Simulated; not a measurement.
# A low-energy model for MnBr2 (1T sheet): bands, U and J, part 2 of 3

How strongly is the local Coulomb interaction screened in MnBr2 (1T sheet)?

Non-magnetic LDA, then constrained RPA, plane waves, PAW.

So far. Step 3 (Constrained RPA: Mn t2g, bands v3 to v1, 6×6×1 mesh …): On the Mn t2g shell, screening brings the on-site interaction from 17.0 eV down to U = 2.71 eV.

### 4. Constrained RPA: Mn d, bands v3 to c2, 6×6×1 mesh, medium accuracy

Level of this step: constrained RPA on LDA, plane waves, PAW.

input.yaml reads:

```yaml
crystal:
  lattice:
    - [0.0, 2.458296, 2.458296]
    - [2.458296, -2.458296, 0.0]
    - [17.33064614, 17.33064614, -17.33064614]
  atoms:
    - { symbol: Mn, position: [0.0, 0.0, 0.3182933598] }
    - { symbol: Br, position: [0.3333333333, 0.6666666667, 0.3625912518] }
    - { symbol: Br, position: [0.6666666667, 0.3333333333, 0.2739954678] }
  periodic: [true, true, false]
kpoints:
  mp_grid: { grid: [12, 12, 1] }
hamiltonian:
  xc: lda
scf:
  occupations: { method: gaussian, width: 0.08 }
  n_extra_bands: 19
  max_iter: 150
  lower_state_search: "off"
output:
  crpa:
    kmesh: [6, 6, 1]
    target_bands: [v3, c2]
    projections: [{ species: Mn, l: d, shell: 3 }]
  local_orbitals:
    kmesh: [12, 12, 1]
    orbitals: [{ species: Mn, l: d, shell: 3 }]
    window: { bands: [v3, c2] }
    seedname: lo
```

Run with:

```console
$ dft run input.yaml --threads 4 --pin off --max-ram 14745MiB --backend cpu --events-out ev --progress --plain --runs-dir out
```

Numbers of over 12 decimals in the logs are rounded to 6 here.

Output:

```text
[...]
Crystal: 3 atoms, lattice volume = 314.199 Å³
Basis set: ecut = 420 eV, 6131 PW (Γ)
Bands: 34, of which v1, the nominal top of the filled ones, is band 15 counted from 1 (14 counted from 0)
Symmetry: 12 space group operations
[...]
k-points: 19 of 144
[...]
SCF iter   1: F=—  HF=-9229.294219 eV  |F-HF|=—  |Δ(HF+E_count)|=         —  Δρ=1.08e-2  dr2=9.28e-2  ethr=1.77e-3  ⟨swp⟩=11.9  Hψ=5396  notcnv=0  defer=143
[...]
SCF iter   9: F=-9229.268532 eV  HF=-9229.268532 eV  |F-HF|=2.10e-9  |Δ(HF+E_count)|=   6.64e-7  Δρ=8.05e-6  dr2=7.67e-8  ethr=3.45e-10  ⟨swp⟩=19.1  Hψ=5903  notcnv=0
SCF 1 converged in 9 iterations: F = -9229.268532 eV  dr2 = 7.67e-8
[...]
cRPA screening: q 1/36
cRPA screening: q 2/36
cRPA screening: q 8/36 (q-point 3)
cRPA screening: q 14/36 (q-point 4)
cRPA screening: q 17/36 (q-point 8)
cRPA screening: q 23/36 (q-point 9)
cRPA screening: q 35/36 (q-point 15)
SCF converged after 9 iterations
Free energy (F): -9229.268532 eV
[...]
Internal energy: -9229.224227 eV  (E = F + TS)
E sigma→0 (E₀):  -9229.246379 eV
Entropy (-TS):   -0.044305 eV (-14.768 meV/atom)
Fermi energy:    -4.382332 eV
[...]
--- Band table (eV; the first three rows and the last of 19) ---
  k-point 0: bands = [... 11 lower, -6.9179, -5.1931, -5.1931, -4.7428, -2.8632, -2.8632, -1.1426, -0.4420, ... 15 higher]
  k-point 1: bands = [... 11 lower, -7.1087, -5.1362, -5.0296, -4.6491, -3.1517, -2.9329, -0.9136, -0.3315, ... 15 higher]
  k-point 2: bands = [... 11 lower, -7.5069, -5.1630, -4.7309, -4.4673, -3.5583, -3.0681, -0.4103, -0.0338, ... 15 higher]
  k-point 18: bands = [... 11 lower, -8.7761, -4.9085, -4.3724, -4.3724, -3.3825, -3.3825, 1.3049, 2.3124, ... 15 higher]
  the weakly bound empty levels are not read free of the cell's end (no_gap_told)
[...]
χ-basis size per q: N_G = 1113..1152
[...]
Site 0, 3D, 5 of 5 d orbitals (Wannier functions 1, 2, 3, 4, 5; wannier90's mr 1, 2, 3, 4, 5):
      screened: U = 4.4076 eV, U' = 3.5355 eV, J = 0.4272 eV
      screened d-shell averages: U_bar = F0 = 3.7099 eV, J_bar = 0.6017 eV
      screened, to within: U = 9.5e-3 eV, U' = 9.5e-3 eV, J = 7.8e-4 eV
      screened d-shell averages, to within: U_bar = 8.3e-3 eV, J_bar = 1.1e-3 eV
      bare: V = 16.9663 eV, V' = 15.7823 eV, J = 0.5447 eV
      bare d-shell averages: V_bar = F0 = 16.0191 eV, J_bar = 0.7815 eV
[...]
```

Run time: 3 min. Hardware: 4 threads of Arm Neoverse V2, shared host; peak memory 1.8 GiB; 11 min of CPU time.

Numbers from this step:

```
U                                                 : 4.408 eV
U prime (inter-orbital)                           : 3.536 eV
J                                                 : 0.4272 eV
bare V                                            : 16.97 eV
bare J                                            : 0.5447 eV
stated bound on U                                 : 0.009444 eV
U over bare V                                     : 0.2598
electrons in the window                           : 5.000
head of the constrained inverse dielectric matrix : 0.6865
least eigenvalue of the projection's overlap      : 0.5974
target functions                                  : 5
bands in the sums                                 : 34
r.m.s. miss of the model bands                    : 6.78e-4 eV
width of the target bands                         : 2.614 eV
weight of the projected orbitals in the window    : 0.8113
```

On the Mn d shell, screening brings the on-site interaction from 17.0 eV down to U = 4.41 eV.

Kanamori averages over each shell's functions. Crpa shells, by row:

| site | element | shell | orbitals | U (eV) | U' (eV) | J (eV) | bare V (eV) | bare V' (eV) | bare J (eV) | bound on U (eV) |
| --- | --- | --- | --- | --- | --- | --- | --- | --- | --- | --- |
| 1 | Mn | 3D | 5 | 4.408 | 3.536 | 0.4272 | 16.97 | 15.78 | 0.5447 | 0.009444 |

Density-density elements U_iijj, eV. U matrix, by row:

```
   orbital  Mn1 dz2  Mn1 dxz  Mn1 dyz  Mn1 dx2-y2  Mn1 dxy
   Mn1 dz2    4.029    3.636    3.636       3.137    3.322
   Mn1 dxz    3.636     4.66    3.677       3.426    3.677
   Mn1 dyz    3.636    3.677     4.66       3.426    3.677
Mn1 dx2-y2    3.137    3.426    3.426       4.029     3.74
   Mn1 dxy    3.322    3.677    3.677        3.74     4.66
```

Exchange elements U_ijji, eV. J matrix, by row:

```csv
orbital,Mn1 dz2,Mn1 dxz,Mn1 dyz,Mn1 dx2-y2,Mn1 dxy
Mn1 dz2,-,0.336,0.336,0.446,0.496
Mn1 dxz,0.336,-,0.497,0.443,0.497
Mn1 dyz,0.336,0.497,-,0.443,0.497
Mn1 dx2-y2,0.446,0.443,0.443,-,0.282
Mn1 dxy,0.496,0.497,0.497,0.282,-
```

Projected local orbitals of the target window. Electronic bands along the path, in eV, zero at the Fermi level; # counts the bands kept:

```
  point     #1     #2     #3    #4    #5
      Γ  -0.81  -0.81  -0.36  1.52  1.52
halfway  -0.88  -0.14   0.03  0.77  1.25
      M  -1.09  -0.10  -0.02  1.40  1.52
halfway  -0.69  -0.06  -0.04  0.99  1.38
      K  -0.53   0.01   0.01  1.00  1.00
halfway  -0.57  -0.25   0.06  0.80  1.04
      Γ  -0.81  -0.81  -0.36  1.52  1.52
```

The same for Kohn-Sham, solved directly:

```csv
point,#1,#2,#3,#4,#5
Γ,-0.81,-0.81,-0.36,1.52,1.52
M,-1.09,-0.10,-0.02,1.40,1.52
K,-0.53,0.01,0.01,1.00,1.00
Γ,-0.81,-0.81,-0.36,1.52,1.52
```

The first set of electronic bands as a text plot (rows in eV):

```
    1.5 |*****            *********                          ****
    1.4 | **  **      *********    **        *****         *****
    1.3 |       ******         *     *            **
    1.1 |   **        **        **    **   **            **
    1.0 |                         **    ***         **     **
    0.9 |     **    **              *****  **         *****
    0.8 |         **                         **     **
    0.7 |       **                             *****
    0.6 |
    0.5 |
    0.4 |
    0.3 |
    0.2 |
    0.1 |         ********              ***         *****
   -0.1 |       **  ********************   *********     **
   -0.2 |     **  **                              **       **
   -0.3 | ****  **                                  **       ***
   -0.4 |*    **                                      ***       *
   -0.5 |                             **************     **
   -0.6 |   **                      **              *********
   -0.7 | ****                     *                       *****
   -0.8 |***  ****                *                             *
   -0.9 |         ****          **
   -1.0 |             **********
         Γ                   M           K                      Γ
```

Onsite levels, by row:

```
   orbital  level less Fermi level (eV)
   Mn1 dz2                        1.034
   Mn1 dxz                      -0.2512
   Mn1 dyz                      -0.2512
Mn1 dx2-y2                        1.034
   Mn1 dxy                      -0.2512
```

Largest distinct elements between sites. Hoppings, by row:

```csv
from,to,cell,distance (Å),t (eV)
Mn1 dz2,Mn1 dxy,0 -1 0,3.477,0.2043
Mn1 dxz,Mn1 dxz,-1 -1 0,3.477,-0.1818
Mn1 dx2-y2,Mn1 dyz,-1 0 0,3.477,-0.177
Mn1 dx2-y2,Mn1 dx2-y2,0 -2 0,6.953,0.1128
Mn1 dxz,Mn1 dz2,1 1 0,3.477,0.1022
Mn1 dz2,Mn1 dz2,2 2 0,6.953,0.0735
Mn1 dx2-y2,Mn1 dz2,2 2 0,6.953,-0.0681
Mn1 dxy,Mn1 dxy,1 1 0,3.477,0.0575
Mn1 dxy,Mn1 dz2,2 1 0,6.022,0.049
Mn1 dyz,Mn1 dxz,0 -1 0,3.477,0.0459
Mn1 dz2,Mn1 dz2,0 2 0,6.953,-0.0444
Mn1 dxz,Mn1 dxz,-2 -2 0,6.953,-0.0424
```

### 5. Constrained RPA: Mn t2g + anion p, bands v9 to v1, 6×6×1 mesh, medium accuracy

input.yaml, the sections that differ from step 4:

```yaml
output:
  crpa:
    kmesh: [6, 6, 1]
    target_bands: [v9, v1]
    projections:
      - { species: Mn, l: d, shell: 3, orbitals: [dxz, dyz, dxy] }
      - { species: Br, l: p, shell: 4 }
  local_orbitals:
    kmesh: [12, 12, 1]
    orbitals:
      - { species: Mn, l: d, shell: 3, orbitals: [dxz, dyz, dxy] }
      - { species: Br, l: p, shell: 4 }
    window: { bands: [v9, v1] }
    seedname: lo
# crystal, kpoints, hamiltonian, scf: as in step 4
```

Output:

```text
[...]
Crystal: 3 atoms, lattice volume = 314.199 Å³
Basis set: ecut = 420 eV, 6131 PW (Γ)
Bands: 34, of which v1, the nominal top of the filled ones, is band 15 counted from 1 (14 counted from 0)
Symmetry: 12 space group operations
[...]
k-points: 19 of 144
[...]
SCF iter   1: F=—  HF=-9229.294219 eV  |F-HF|=—  |Δ(HF+E_count)|=         —  Δρ=1.08e-2  dr2=9.28e-2  ethr=1.77e-3  ⟨swp⟩=11.9  Hψ=5396  notcnv=0  defer=143
[...]
SCF iter   9: F=-9229.268532 eV  HF=-9229.268532 eV  |F-HF|=2.10e-9  |Δ(HF+E_count)|=   6.64e-7  Δρ=8.05e-6  dr2=7.67e-8  ethr=3.45e-10  ⟨swp⟩=19.1  Hψ=5903  notcnv=0
SCF 1 converged in 9 iterations: F = -9229.268532 eV  dr2 = 7.67e-8
[...]
cRPA screening: q 1/36
cRPA screening: q 2/36
cRPA screening: q 6/36 (q-point 3)
cRPA screening: q 10/36 (q-point 4)
cRPA screening: q 12/36 (q-point 8)
cRPA screening: q 14/36 (q-point 9)
cRPA screening: q 18/36 (q-point 10)
cRPA screening: q 22/36 (q-point 11)
cRPA screening: q 26/36 (q-point 12)
cRPA screening: q 28/36 (q-point 15)
cRPA screening: q 30/36 (q-point 16)
cRPA screening: q 34/36 (q-point 17)
cRPA screening: q 36/36 (q-point 22)
SCF converged after 9 iterations
Free energy (F): -9229.268532 eV
[...]
Internal energy: -9229.224227 eV  (E = F + TS)
E sigma→0 (E₀):  -9229.246379 eV
Entropy (-TS):   -0.044305 eV (-14.768 meV/atom)
Fermi energy:    -4.382332 eV
[...]
--- Band table (eV; the first three rows and the last of 19) ---
  k-point 0: bands = [... 11 lower, -6.9179, -5.1931, -5.1931, -4.7428, -2.8632, -2.8632, -1.1426, -0.4420, ... 15 higher]
  k-point 1: bands = [... 11 lower, -7.1087, -5.1362, -5.0296, -4.6491, -3.1517, -2.9329, -0.9136, -0.3315, ... 15 higher]
  k-point 2: bands = [... 11 lower, -7.5069, -5.1630, -4.7309, -4.4673, -3.5583, -3.0681, -0.4103, -0.0338, ... 15 higher]
  k-point 18: bands = [... 11 lower, -8.7761, -4.9085, -4.3724, -4.3724, -3.3825, -3.3825, 1.3049, 2.3124, ... 15 higher]
  the weakly bound empty levels are not read free of the cell's end (no_gap_told)
[...]
χ-basis size per q: N_G = 1113..1152
[...]
Each shell's averages of U are screened by what lies outside the whole window alone: parameters of one model of all the shells.
    Site 0, 3D, 3 of 5 d orbitals (Wannier functions 1, 2, 3; wannier90's mr 2, 3, 5):
      screened: U = 2.9572 eV, U' = 2.0268 eV, J = 0.4402 eV
      screened, to within: U = 4.1e-3 eV, U' = 4.1e-3 eV, J = 7.8e-4 eV
      bare: V = 18.6488 eV, V' = 17.3017 eV, J = 0.6627 eV
    Site 1, 4P, 3 of 3 p orbitals (Wannier functions 4, 5, 6; wannier90's mr 1, 2, 3):
      screened: U = 3.8661 eV, U' = 2.9505 eV, J = 0.3761 eV
      screened, to within: U = 7.4e-3 eV, U' = 7.4e-3 eV, J = 6.2e-4 eV
      bare: V = 11.9230 eV, V' = 10.3149 eV, J = 0.5991 eV
    Site 2, 4P, 3 of 3 p orbitals (Wannier functions 7, 8, 9; wannier90's mr 1, 2, 3):
      screened: U = 3.8661 eV, U' = 2.9505 eV, J = 0.3761 eV
      screened, to within: U = 7.4e-3 eV, U' = 7.4e-3 eV, J = 6.2e-4 eV
      bare: V = 11.9230 eV, V' = 10.3149 eV, J = 0.5991 eV
[...]
```

The job ended after 6.5 min (4 threads; peak memory 2 GiB; 25 min of CPU time).

Numbers from this step:

```
U                                                 : 2.957 eV
U prime (inter-orbital)                           : 2.027 eV
J                                                 : 0.4402 eV
bare V                                            : 18.65 eV
bare J                                            : 0.6627 eV
stated bound on U                                 : 0.004073 eV
U over bare V                                     : 0.1586
electrons in the window                           : 17
head of the constrained inverse dielectric matrix : 0.5467
least eigenvalue of the projection's overlap      : 0.5253
target functions                                  : 9
bands in the sums                                 : 30
r.m.s. miss of the model bands                    : 1.80e-4 eV
width of the target bands                         : 7.544 eV
weight of the projected orbitals in the window    : 0.9630
```

On the Mn t2g shell, screening brings the on-site interaction from 18.6 eV down to U = 2.96 eV.

Kanamori averages over each shell's functions. Crpa shells, by row:

```
site  element  shell  orbitals  U (eV)  U' (eV)  J (eV)  bare V (eV)  bare V' (eV)  bare J (eV)  bound on U (eV)
   1       Mn     3D         3   2.957    2.027  0.4402        18.65          17.3       0.6627         0.004073
   2       Br     4P         3   3.866     2.95  0.3761        11.92         10.31       0.5991         0.007339
   3       Br     4P         3   3.866     2.95  0.3761        11.92         10.31       0.5991         0.007339
```

Density-density elements U_iijj, eV. U matrix, by row:

| orbital | Mn1 dxz | Mn1 dyz | Mn1 dxy | Br2 pz | Br2 px | Br2 py | Br3 pz | Br3 px | Br3 py |
| --- | --- | --- | --- | --- | --- | --- | --- | --- | --- |
| Mn1 dxz | 2.957 | 2.027 | 2.027 | 1.348 | 1.572 | 1.313 | 1.572 | 1.348 | 1.313 |
| Mn1 dyz | 2.027 | 2.957 | 2.027 | 1.224 | 1.359 | 1.224 | 1.572 | 1.313 | 1.348 |
| Mn1 dxy | 2.027 | 2.027 | 2.957 | 1.313 | 1.572 | 1.348 | 1.359 | 1.224 | 1.224 |
| Br2 pz | 1.348 | 1.224 | 1.313 | 3.866 | 2.95 | 2.95 | 1.233 | 1.268 | 1.171 |
| Br2 px | 1.572 | 1.359 | 1.572 | 2.95 | 3.866 | 2.95 | 1.268 | 1.233 | 1.171 |
| Br2 py | 1.313 | 1.224 | 1.348 | 2.95 | 2.95 | 3.866 | 1.171 | 1.171 | 1.116 |
| Br3 pz | 1.572 | 1.572 | 1.359 | 1.233 | 1.268 | 1.171 | 3.866 | 2.95 | 2.95 |
| Br3 px | 1.348 | 1.313 | 1.224 | 1.268 | 1.233 | 1.171 | 2.95 | 3.866 | 2.95 |
| Br3 py | 1.313 | 1.348 | 1.224 | 1.171 | 1.171 | 1.116 | 2.95 | 2.95 | 3.866 |

Exchange elements U_ijji, eV. J matrix, by row:

```csv
orbital,Mn1 dxz,Mn1 dyz,Mn1 dxy,Br2 pz,Br2 px,Br2 py,Br3 pz,Br3 px,Br3 py
Mn1 dxz,-,0.44,0.44,0.026,0.102,0.005,0.102,0.026,0.005
Mn1 dyz,0.44,-,0.44,0.003,0.06,0.003,0.102,0.005,0.026
Mn1 dxy,0.44,0.44,-,0.005,0.102,0.026,0.06,0.003,0.003
Br2 pz,0.026,0.003,0.005,-,0.376,0.376,0.008,0.017,0.003
Br2 px,0.102,0.06,0.102,0.376,-,0.376,0.017,0.008,0.003
Br2 py,0.005,0.003,0.026,0.376,0.376,-,0.003,0.003,0.001
Br3 pz,0.102,0.102,0.06,0.008,0.017,0.003,-,0.376,0.376
Br3 px,0.026,0.005,0.003,0.017,0.008,0.003,0.376,-,0.376
Br3 py,0.005,0.026,0.003,0.003,0.003,0.001,0.376,0.376,-
```

Projected local orbitals of the target window. The electronic bands at the labelled points (eV, zero at the Fermi level; # counts the bands kept):

```
  point     #6     #7     #8     #9
      Γ  -2.54  -0.81  -0.81  -0.36
halfway  -3.26  -0.88  -0.14   0.03
      M  -4.15  -1.09  -0.10  -0.02
halfway  -4.36  -0.69  -0.06  -0.04
      K  -4.39  -0.53   0.01   0.01
halfway  -3.33  -0.57  -0.25   0.06
      Γ  -2.54  -0.81  -0.81  -0.36
```

The same for Kohn-Sham, solved directly:

```
point     #6     #7     #8     #9
    Γ  -2.54  -0.81  -0.81  -0.36
    M  -4.15  -1.09  -0.10  -0.02
    K  -4.39  -0.53   0.01   0.01
    Γ  -2.54  -0.81  -0.81  -0.36
```

The first set of electronic bands as a text plot (rows in eV):

```
   -0.1 |   *************************************************
   -0.4 |***  **                     **********************  ****
   -0.7 |***********              ***                 ***********
   -1.0 |           **************
   -1.4 |
   -1.7 |
   -2.0 |
   -2.3 |
   -2.6 |***                                                 ****
   -2.9 |   ****                                           *****
   -3.2 |   ********                                *********
   -3.6 |***      ******                          **  ***  ******
   -3.9 |     **    ******                     ***  **
   -4.2 |               **********         ****          **
   -4.5 |   ********************  ***********  *****
   -4.8 |***            ****   *******       ********************
   -5.1 |   **    ******          **  *******     ****     **
   -5.4 |     **                    *          ***       **
   -5.8 |       **                   *       **       ***
   -6.1 |         ****                **   **       **
   -6.4 |     **************  *****************************
   -6.7 |*****              **        ************         ******
   -7.0 |             **            **
   -7.3 |               ************
         Γ                   M           K                      Γ
```

(Continued in part 3 of 3.)

[Paths, hosts, dates, memory and timing lines, banners, echoed tables and standing remarks are left out of the program output.]

[Logs are printed without paths, hosts, clocks, repeated set-up lines and the standing remarks that a program may print on its own settings, such as how far it seeks lower states.]

[Runs of the session that timed out or met a known fault of the program may be left out.]

[Hosts, paths, dates, database ids (printed as entryN), source tags and the programs' standing remarks are cut or masked in the printed files.]
